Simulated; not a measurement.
# O on Ag(110), shortbridge start, 2x2 cell: work function, bands and core levels, part 2 of 3

Aim: how the adsorbate changes the work function, the valence spectrum and the core levels in O on Ag(110), shortbridge start, 2x2 cell. Spin–orbit coupling is left out of the bands throughout.

DFT, PBE, plane-wave PAW, scalar-relativistic; PAW set soft_1.

So far, work function, upper face (eV): step 2 (the clean face) 4.22; step 3 (relaxation) 5.11.

### Step 4. Layer-resolved bands, DOS and potential

The main run: bands along the zone's path, each state's share in the top and middle regions, the DOS and the planar potential. The cell holds 4 small cells, so the bands are unfolded.

Contents of input.yaml:

```yaml
crystal:
  lattice:
    - [8.3, 0.0, 0.0]
    - [0.0, 5.8689862838, 0.0]
    - [0.0, 0.0, 22.3189862838]
  atoms:
    - { symbol: O, position: [0.0548968945, 0.25, 0.6192486832] }
    - { symbol: O, position: [0.697876932, 0.75, 0.6425731367] }
    - { symbol: O, position: [0.0202597568, 0.75, 0.545521969] }
    - { symbol: Ag, position: [-0.1190047058, 0.0019240127, 0.6298983799] }
    - { symbol: Ag, position: [0.516875808, 0.0093656085, 0.6010844412] }
    - { symbol: Ag, position: [-0.1190047058, 0.4980759873, 0.6298983799] }
    - { symbol: Ag, position: [0.516875808, 0.4906343915, 0.6010844412] }
    - { symbol: Ag, position: [0.2442583104, 0.25, 0.5490175811] }
    - { symbol: Ag, position: [0.7509072125, 0.25, 0.5303707052] }
    - { symbol: Ag, position: [0.2783428801, 0.75, 0.5370585953] }
    - { symbol: Ag, position: [0.7413245734, 0.75, 0.5272809207] }
    - { symbol: Ag, position: [0.0, 0.0, 0.467516446] }
    - { symbol: Ag, position: [0.5, 0.0, 0.467516446] }
    - { symbol: Ag, position: [0.0, 0.5, 0.467516446] }
    - { symbol: Ag, position: [0.5, 0.5, 0.467516446] }
    - { symbol: Ag, position: [0.25, 0.25, 0.401776607] }
    - { symbol: Ag, position: [0.75, 0.25, 0.401776607] }
    - { symbol: Ag, position: [0.25, 0.75, 0.401776607] }
    - { symbol: Ag, position: [0.75, 0.75, 0.401776607] }
    - { symbol: Ag, position: [0.0, 0.0, 0.336036767] }
    - { symbol: Ag, position: [0.5, 0.0, 0.336036767] }
    - { symbol: Ag, position: [0.0, 0.5, 0.336036767] }
    - { symbol: Ag, position: [0.5, 0.5, 0.336036767] }
kpoints:
  mp_grid: { grid: [6, 6, 1] }
scf:
  occupations: { method: fermi_dirac, width: 0.05 }
  n_extra_bands: 26
hamiltonian:
  xc: pbe
  pseudopotentials: { kind: paw, paw: { folder: soft_1 } }
output:
  forces: true
  write_potential: true
  volumetric_format: []
  dos:
    projected:
      site_lists:
        adsorbate: [0, 1, 2]
        layer_1: [3, 4, 5, 6]
        layer_2: [7, 8, 9, 10]
        layer_3: [11, 12, 13, 14]
        other_layers: [15, 16, 17, 18, 19, 20, 21, 22]
    de: 0.05
    e_range: [-30, 12]
    method: { smearing: { sigma: 0.15, scheme: gaussian } }
  eigenstates:
    kpoints:
      - [0.0, 0.0, 0.0]
      - [-0.125, 0.0, 0.0]
      - [-0.25, 0.0, 0.0]
      - [-0.375, 0.0, 0.0]
      - [0.5, 0.0, 0.0]
      - [0.375, 0.0, 0.0]
      # [... 9 more points ...]
      - [0.0, -0.2, 0.0]
      - [0.0, -0.1, 0.0]
    e_range: [-8.0, 4.0]
    unfold:
      supercell_matrix: [[2, 0, 0], [0, 2, 0], [0, 0, 1]]
      layers:
        axis: 3
        edges: [0.156817, 0.433873, 0.433973, 0.556828, 0.57505, 0.821791]
efield:
  axis: 3
  dipole_correction: true
```

Command:

```bash
> dft run input.yaml --threads 8 --pin off --max-ram 40960MiB --backend cuda --events-out ev --progress --plain --runs-dir out
```

The job ended after 9.3 s (1 × NVIDIA GB200 with 8 threads of Arm Neoverse V2, shared host; peak memory 4 GiB).

This step gave:

* free energy: -153502.8077 eV
* energy at zero smearing: -153502.7720 eV
* smearing term TS: 0.07140 eV
* Fermi energy: 2.382 eV
* DOS at the Fermi level: 8.541 states/eV/cell
* work function, upper face: 5.112 eV
* work function, lower face: 4.193 eV

A(k,E), total over k along the path and E. Zero: Fermi level.

Ten even steps from '0' (0.1 eV⁻¹) to '9' (9.9 eV⁻¹), each cell a mean:
```
0001000000000000100011100000011000100
1110010000000000001111000110000100011
0110000000000000011000001111000011000
0000100000000000010001111101100001100
1000000000000000002222110000110000111
1111110000000000001111100000011100011
1111011111000111110000000000012111111
1111100011111111110000000000111222111
1111111111111111111111111111111121121
2221111111111111211111111111111112222
4433333333332334344444433443222222344
9998887777777789999998888889876556799
8889988888899998777788776666788789988
7777888888888876555556776666678998777
8888888888887665555555567777789999888
6555455666777666666665566777888888766
4444444444456765444445555555555665544
4444444433333345566655544444333223444
2222211111111000111111111111000000112
0000011111100000000000000000000000000
0000000000000000000000000000000000000
0000000000000000000000000000000000000
```
Columns: k along the path (Å⁻¹) from 0 to 3.66 (not evenly spaced); rows upwards: E (eV) from -7.7 to 2.24.

A(k,E), top over k along the path and E. Zero: Fermi level.

Ten even steps from '_' (0.03 eV⁻¹) to '@' (2.30 eV⁻¹), each cell a mean:
```
__________________........________________________________________....____
....______............______________....____________..________________....
__....______....__..______________________________________________________
______..__..____....______________________..______________________________
________..______________________..________......__________________________
..::::::::::::::....................::::::::::::::........................
::::::::::::::::::::::::::::::::::::....................::::::::::::::::::
....................::----------::......................::------==--::....
----::::::::::::::::::::::::::::::::::::::::::::::::::::::::::::::::------
----------------------::::::::::------------------======----::::::::------
++**++++++++++++++++====----======++******************++====------====++++
@@@@@@@@@@@@@@@@@@@@@@%%%%%%@@@@@@@@@@@@@@@@@@@@@@@@@@@@@@@@%%%%%%%%@@@@@@
##############%%%%####%%%%%%%%##****++********************##%%%%%%%%######
**************##############**++++++++++++++++++++++++++++****########****
========++++++++++++++******++++++====================++++++******++++====
--------------------==================================================----
------------------------======------------------------------======--------
----------------------::::::::::--------------------------::::::::--------
....................________________________..........______________......
__________________________________________________________________________
__________________________________________________________________________
__________________________________________________________________________
```
Columns: k along the path (Å⁻¹) from 0 to 3.66 (not evenly spaced); rows upwards: E (eV) from -7.7 to 2.24.

A(k,E), middle over k along the path and E. Zero: Fermi level.

Ten even steps from '0' (0.05 eV⁻¹) to '9' (3.67 eV⁻¹), each cell a mean:
```
0000000000000000100011000000011000000
0000000000000000001111000010000100000
0000000000000000010000000111000010000
0000000000000000010000111101100001000
0000000000000000001222110000110000110
1101000000000000001110000000011000001
0010000000000000010000000000011110000
0011000000110011111111000000111111100
1111111111011111111111111111011111111
1111111111111111211111111111111112111
3333333333333334444444333333222222333
8877666666666788999988788888876555688
7788887777788887655566665555677678877
6667778888778765544455665444567887766
9999999988876655555555567777778988899
7665555667776666666655455677888888877
4444444455568976544455666666667776544
4444444444444456777777765555554334554
2233222111121101111111111111110001122
0000111222100000000000000000000000000
0000000000000000000000000000000000000
0000000000000000000000000000000000000
```
Columns: k along the path (Å⁻¹) from 0 to 3.66 (not evenly spaced); rows upwards: E (eV) from -7.7 to 2.24.

A(k,E), bottom over k along the path and E. Zero: Fermi level.

Values in eV⁻¹, 12 rows by 16 columns, each cell a mean:
```
0.51 0.50 0.49 0.18 0.22 0.25 0.20 0.49 0.53 0.59 0.44 0.41 0.30 0.60 0.36 0.54
0.49 0.46 0.47 0.38 0.28 0.17 0.27 0.49 0.50 0.49 0.69 0.68 0.40 0.39 0.63 0.38
0.47 0.48 0.20 0.12 0.18 0.25 0.17 0.47 0.99 0.74 0.28 0.19 0.70 0.31 0.41 0.65
0.45 0.45 0.32 0.31 0.27 0.19 0.22 0.36 0.22 0.15 0.12 0.11 0.31 0.71 0.35 0.32
0.51 0.37 0.29 0.28 0.29 0.28 0.34 0.37 0.19 0.18 0.15 0.15 0.19 0.53 0.71 0.53
0.94 0.69 0.67 0.74 0.71 0.69 0.89 0.79 0.73 0.69 0.70 0.68 0.45 0.44 0.85 1.04
3.63 3.57 3.32 3.20 3.23 3.30 3.72 3.77 3.80 3.54 3.09 2.98 3.04 2.27 2.69 3.50
3.44 3.68 3.89 3.83 3.61 3.54 2.82 2.34 2.31 2.71 3.06 3.00 3.25 4.47 4.02 3.43
2.66 2.39 2.37 2.61 2.98 3.08 2.66 2.44 2.37 2.38 2.91 3.41 3.53 3.45 3.31 2.82
1.57 1.71 1.63 1.47 1.35 1.45 1.80 1.90 1.93 1.85 1.45 1.15 1.02 0.86 1.10 1.47
0.25 0.34 0.51 0.58 0.54 0.28 0.18 0.22 0.22 0.19 0.18 0.17 0.15 0.13 0.16 0.23
0.07 0.08 0.09 0.11 0.09 0.07 0.07 0.07 0.07 0.07 0.06 0.06 0.06 0.06 0.06 0.07
```
Columns: k along the path (Å⁻¹) from 0 to 3.66 (not evenly spaced); rows upwards: E (eV) from -7.7 to 2.24.

Peaks of A(k,E) at the labelled points: for each region the eleven nearest the zero at most, each over 6 % of that point's highest, less those above the energy where the solved bands run out; weight and spread sum the levels within three half widths or 0.3 eV, so near peaks share levels. Peaks of the spectral function, the first 40 of 158 rows:

```tsv
point	weight on	E (eV)	A (1/eV)	weight near the peak	rms spread of levels (eV)
X	total	-5.16	5.55	4.456	0.253
X	total	-4.38	9.882	7.652	0.224
X	total	-3.9	7.962	6.742	0.264
X	total	-2.98	10.31	9.023	0.224
X	total	-2.16	2.56	1.44	0.252
X	total	-1.64	2.501	1.486	0.19
X	total	-1.02	1.434	0.882	0.18
X	total	-0.06	1.976	1.031	0.095
X	total	0.58	1.479	0.662	0.134
X	total	1.72	1.785	1.095	0.13
X	total	2.16	0.817	0.884	0.201
X	top	-2.96	2.268	2.148	0.244
X	top	-2.06	1.038	0.645	0.228
X	top	-1.6	0.88	0.623	0.212
X	top	-1.02	0.511	0.423	0.191
X	top	-0.62	0.65	0.587	0.315
X	top	-0.18	0.522	0.444	0.253
X	top	0.58	0.197	0.113	0.169
X	top	0.92	0.242	0.125	0.177
X	top	1.52	0.402	0.264	0.134
X	top	2.16	0.2	0.176	0.211
X	middle	-5.9	2.367	1.523	0.174
X	middle	-5.08	2.089	1.8	0.255
X	middle	-4.4	3.958	3.006	0.215
X	middle	-3.88	2.608	2.361	0.282
X	middle	-3.2	3.024	3.131	0.268
X	middle	-2.86	3.384	2.654	0.203
X	middle	-1.66	0.716	0.447	0.197
X	middle	-1.04	0.399	0.192	0.159
X	middle	-0.04	0.662	0.351	0.088
X	middle	0.58	0.418	0.17	0.11
X	middle	1.72	0.413	0.235	0.132
X	bottom	-5.76	1.678	1.164	0.209
X	bottom	-5.2	2.548	1.394	0.166
X	bottom	-4.38	4.661	3.5	0.21
X	bottom	-3.9	3.378	2.773	0.256
X	bottom	-3.02	4.676	3.641	0.204
X	bottom	-1.66	0.815	0.342	0.112
X	bottom	-0.84	0.444	0.213	0.128
X	bottom	-0.04	0.874	0.432	0.073
```

The DOS has structure finer than the step of the table below, so its rows give means over 1 eV, whole bins alone (the curve runs from -19.4 to 5.33 eV). Peaks (eV: height): total -17.4: 11.2, -3.1: 84.3; Ag 4d -3.1: 81.8; Ag 5s -5.7: 5.70, 0.0: 4.01, 1.4: 4.21, 1.9: 4.31; O 2p -5.6: 4.11, -1.9: 4.33, -0.7: 4.64; Ag 5p* 2.0: 4.04, 3.7: 5.73, 5.2: 10.1.

* holds the states left over by the projection beside any projected weight of its own. DOS against E, zero at the Fermi level; means over each step; values in states/eV/cell:

```tsv
E (eV)	total	Ag 4d	Ag 5s	O 2p	Ag 5p*	O 2s
-18	0.609	0.0253	0.0506	0.00200	8.7e-4	0.529
-17	5.39	0.201	0.326	0.0161	0.00938	4.82
-16	0.00351	1.1e-4	1.5e-4	1.2e-5	0	0.00322
-15	0	0	0	0	0	0
-14	0	0	0	0	0	0
-13	0	0	0	0	0	0
-12	0	0	0	0	0	0
-11	0	0	0	0	0	0
-10	0	0	0	0	0	0
-9	0	0	0	0	0	0
-8	0	0	0	0	0	0
-7	0.378	0.0297	0.331	0.0108	0.00378	0.00296
-6	18.3	12.8	3.52	1.77	0.0982	0.0434
-5	54.3	48.0	3.26	2.56	0.342	0.0682
-4	68.0	63.7	1.97	1.77	0.448	0.0431
-3	64.9	62.2	1.59	0.852	0.221	0.0818
-2	11.6	5.72	2.49	3.00	0.315	0.0570
-1	10.4	3.20	2.82	3.82	0.512	0.0451
0	7.22	1.52	3.16	1.63	0.887	0.0276
1	6.49	0.704	3.44	0.569	1.73	0.0494
2	7.56	0.498	3.36	0.402	3.24	0.0603
3	7.13	0.280	2.26	0.315	4.21	0.0567
4	8.66	0.254	2.65	0.310	5.41	0.0427
```

This run's widths, added to any smearing of the DOS itself: Gaussian 0.1 eV, Lorentzian 0.05 eV. Intensity against binding energy, zero at the Fermi level; values in % of the maximum within 13 eV:

```tsv
binding energy (eV)	21.2 eV	60 eV	250 eV	1486.7 eV	5414.7 eV
-1	0.151	0.135	0.122	0.108	0.118
0	4.11	3.45	2.58	1.80	2.74
1	13.9	11.8	8.61	5.73	7.37
2	19.5	17.8	13.9	10.2	11.2
3	98.9	99.2	99.2	98.2	97.9
4	78.1	69.0	74.7	79.1	81.3
5	58.3	47.8	53.7	57.5	60.2
6	12.1	9.93	9.82	9.28	10.9
7	0.349	0.295	0.317	0.328	0.367
8	0.155	0.134	0.143	0.147	0.156
9	0.0920	0.0802	0.0857	0.0874	0.0921
10	0.0617	0.0543	0.0583	0.0588	0.0619
11	0.0445	0.0397	0.0430	0.0427	0.0450
12	-	0.0308	0.0340	0.0329	0.0347
13	-	0.0251	0.0290	0.0266	0.0283
14	-	0.0221	0.0277	0.0231	0.0250
15	-	0.0226	0.0338	0.0233	0.0262
16	-	0.0408	0.0824	0.0404	0.0493
17	-	3.15	7.80	3.01	3.93
18	-	0.0800	0.182	0.0772	0.0991
19	-	0.0189	0.0346	0.0189	0.0224
```

Maxima picked by a test of local sharpness, so broad peaks and shoulders can be missing; peaks within 0.45 eV of a curve's cut are left out. Valence peaks, by row:

```tsv
photon energy (eV)	binding energy (eV)	height (% of the maximum within 13 eV)	main shell	its share (%)
21.2	5.5	53.52	Ag 4d	82.5
21.2	4.05	78.49	Ag 4d	94.15
21.2	3.05	100	Ag 4d	97.91
21.2	1.9	20.62	Ag 4d	50.31
21.2	0.65	14.64	O 2p	71.4
60	17.35	6.639	O 2s	86.1
60	16.9	4.095	O 2s	86.17
60	5.5	42.25	Ag 4d	85.76
60	4.05	69.38	Ag 4d	95.76
60	3	100	Ag 4d	98.67
60	1.9	18.58	Ag 4d	64.75
60	0.65	11.7	O 2p	56.52
250	17.35	16.42	O 2s	94.94
250	16.9	10.1	O 2s	95.31
250	5.5	46.76	Ag 4d	92.74
250	4.05	75.05	Ag 4d	97.79
250	3	100	Ag 4d	99.1
250	1.95	14.4	Ag 4d	76.29
250	0.65	7.805	Ag 4d	56.06
1487	17.35	6.388	O 2s	88.64
1487	5.45	49.01	Ag 4d	98.14
1487	4.05	79.28	Ag 4d	99.42
1487	3.05	100	Ag 4d	99.68
1487	1.95	10.5	Ag 4d	93.27
5415	17.35	8.436	O 2s	87.02
5415	16.9	5.067	O 2s	89.45
5415	5.5	52.52	Ag 4d	93.03
5415	4.05	81.5	Ag 4d	97.97
5415	3.05	100	Ag 4d	98.87
5415	1.95	11.54	Ag 4d	80.33
5415	0.25	5.278	Ag 4d	55.29
```

From the Fermi level. Table of planar mean, electrostatic potential by z:

z (Å), planar mean, electrostatic potential (eV) and a bar from the least value:
```
        0       4.55 ############################
        1       4.19 ###########################
        2       4.19 ###########################
        3       4.19 ###########################
        4       4.19 ###########################
        5       4.14 ###########################
        6       3.62 ##########################
        7      -3.05 #######
        8      -5.05 #
        9      -5.05 #
       10      -5.20 #
       11      -5.00 ##
       12      -5.57 
       13      -2.15 ##########
       14      -4.80 ##
       15       3.32 #########################
       16       5.03 ##############################
       17       5.11 ##############################
       18       5.11 ##############################
       19       5.11 ##############################
       20       5.11 ##############################
       21       5.10 ##############################
       22       4.69 #############################
```

Shapes are the site's partial DOS without matrix elements, which overweights lines from ligand s bands. The intensity by emission energy less the core level's binding energy, zero at the Fermi level; read off at these points; values in % of the unpolarised maximum:

```tsv
emission energy less the core level's binding energy (eV)	O K	O K, E along x	O K, E along y	O K, E along z	Ag L-beta2
-19.0	0.0450	0.0466	0.0405	0.0477	0.994
-18.0	0.137	0.128	0.0480	0.235	1.20
-17.0	0.405	0.586	0.0661	0.562	1.40
-16.0	0.0876	0.118	0.0633	0.0814	1.56
-15.0	0.0772	0.0822	0.0741	0.0749	1.79
-14.0	0.0909	0.0963	0.0893	0.0867	2.15
-13.0	0.111	0.119	0.110	0.105	2.64
-12.0	0.141	0.152	0.139	0.131	3.35
-11.0	0.186	0.203	0.183	0.169	4.40
-10.0	0.258	0.290	0.254	0.231	6.04
-9.0	0.393	0.455	0.382	0.339	8.84
-8.0	0.706	0.871	0.666	0.578	14.2
-7.0	2.63	4.15	1.84	1.91	25.8
-6.0	44.6	70.4	37.7	25.7	50.6
-5.6	70.8	91.9	73.4	47.0	63.8
-5.4	74.0	88.0	78.4	55.7	70.5
-5.0	66.8	71.6	66.0	62.7	82.7
-4.0	47.2	41.8	56.4	43.3	99.8
-3.0	27.4	24.8	31.0	26.5	86.5
-2.0	78.0	73.2	85.0	75.8	52.0
-1.7	95.4	91.2	98.9	96.0	43.1
-1.5	99.6	95.9	98.1	105	38.1
-1.4	99.9	95.8	95.4	108	35.8
-1.0	95.2	80.5	78.9	126	28.2
-0.8	90.0	67.6	71.4	130	25.1
0.0	35.7	18.6	37.9	46.8	16.1
1.0	2.02	1.38	2.03	2.46	9.79
```

The spectra weight each projected shell by its atomic cross section (Dirac–Hartree–Slater) and angular factor, for unpolarised light with the analyser at 45° from the beam. Broadening, on top of any smearing of the DOS itself: a Gaussian of 0.1 eV and a Lorentzian of 0.05 eV plus 0 times the binding energy (full widths), Fermi edge at 300 K. Each atom is damped by exp[−depth/(λ cos θ)], θ = 60° from the normal, λ from the universal curve. Curves are cut 10 eV under the photon energy, above any shell that the free atom's threshold puts out of reach, or at the lower edge of the window: 11.2 eV at 21.2 eV, 19.4 eV at 60 eV, 19.4 eV at 250 eV, 19.4 eV at 1486.7 eV and 19.4 eV at 5414.7 eV. A star in tables and legends marks shells that hold the states left over by the projection (0.9 % of the filled ones), a stand-in for orbitals that the files don't project on. Dipole terms alone, which is rough above 3 keV; no background, satellites or final-state effects.

How the area divides among the shells (%):

```tsv
shell	21.2 eV	60 eV	250 eV	1486.7 eV	5414.7 eV
O 2s	0.0	1.5	4.0	1.5	1.8
O 2p	13.7	9.6	4.4	0.3	0.1
Ag 5s	0.0	0.1	0.5	1.0	4.8
Ag 4d	86.3	88.8	91.1	97.1	93.2
```

Regions along c: top from 12.8 to 18.3 Å, middle from 9.7 to 12.4 Å, bottom from 3.5 to 9.7 Å.

The largest force component on a free atom is 0.012 eV/Å, so the atoms are at rest for these settings too. At the Fermi level the DOS is 8.54 states/eV a cell.

### Step 5. Z+1 stand-in on atom 4

System of this step: CdAg19O3. The cell holds 23 atoms: 3 O, 1 Cd and 19 Ag. Cell: a = 8.300 Å, b = 5.869 Å, c = 22.319 Å, α = 90.0°, β = 90.0°, γ = 90.0°. It derives from Ag. Regions: ad, 3 atoms (3 O); L1, 4 atoms (1 Cd and 3 Ag); L2, 4 atoms (4 Ag); L3, 4 atoms (4 Ag); rest, 8 atoms (8 Ag). Vacuum lies along c.

An atom with a screened core hole acts much like the next element, so total energies with that element on different sites give core-level shifts.

Changes to input.yaml since step 4:

```diff
@@ -9,3 +9,3 @@
     - { symbol: O, position: [0.0202597568, 0.75, 0.545521969] }
-    - { symbol: Ag, position: [-0.1190047058, 0.0019240127, 0.6298983799] }
+    - { symbol: Cd, position: [-0.1190047058, 0.0019240127, 0.6298983799] }
     - { symbol: Ag, position: [0.516875808, 0.0093656085, 0.6010844412] }
@@ -33,3 +33,3 @@
   occupations: { method: fermi_dirac, width: 0.05 }
-  n_extra_bands: 26
+  n_extra_bands: 19
 hamiltonian:
@@ -41,30 +41,2 @@
   volumetric_format: []
-  dos:
-    projected:
-      site_lists:
-        adsorbate: [0, 1, 2]
-        layer_1: [3, 4, 5, 6]
-        layer_2: [7, 8, 9, 10]
-        layer_3: [11, 12, 13, 14]
-        other_layers: [15, 16, 17, 18, 19, 20, 21, 22]
-    de: 0.05
-    e_range: [-30, 12]
-    method: { smearing: { sigma: 0.15, scheme: gaussian } }
-  eigenstates:
-    kpoints:
-      - [0.0, 0.0, 0.0]
-      - [-0.125, 0.0, 0.0]
-      - [-0.25, 0.0, 0.0]
-      - [-0.375, 0.0, 0.0]
-      - [0.5, 0.0, 0.0]
-      - [0.375, 0.0, 0.0]
-      # [... 9 more points ...]
-      - [0.0, -0.2, 0.0]
-      - [0.0, -0.1, 0.0]
-    e_range: [-8.0, 4.0]
-    unfold:
-      supercell_matrix: [[2, 0, 0], [0, 2, 0], [0, 0, 1]]
-      layers:
-        axis: 3
-        edges: [0.156817, 0.433873, 0.433973, 0.556828, 0.57505, 0.821791]
 efield:
```

Run time: 5.6 s. Hardware: 1 × NVIDIA GB200 with 8 threads; peak memory 1.9 GiB.

This run has no spin polarisation although its electron count is odd.

This step gave:

- free energy: -154167.7395 eV
- energy at zero smearing: -154167.7120 eV
- smearing term TS: 0.05508 eV
- Fermi energy: 2.618 eV
- symmetry operations: 1

(Part 2 of 3 ends here.)

[Logs are printed without paths, hosts, clocks, repeated set-up lines and the standing remarks that a program may print on its own settings, such as how far it seeks lower states.]

[Hosts, paths, dates, database ids (printed as entryN), source tags and the programs' standing remarks are cut or masked in the printed files.]

[Maps of the electrostatic potential energy from the program leave out the sawtooth potential of an applied field or a dipole correction, so their vacuum need not be flat; work functions include it.]
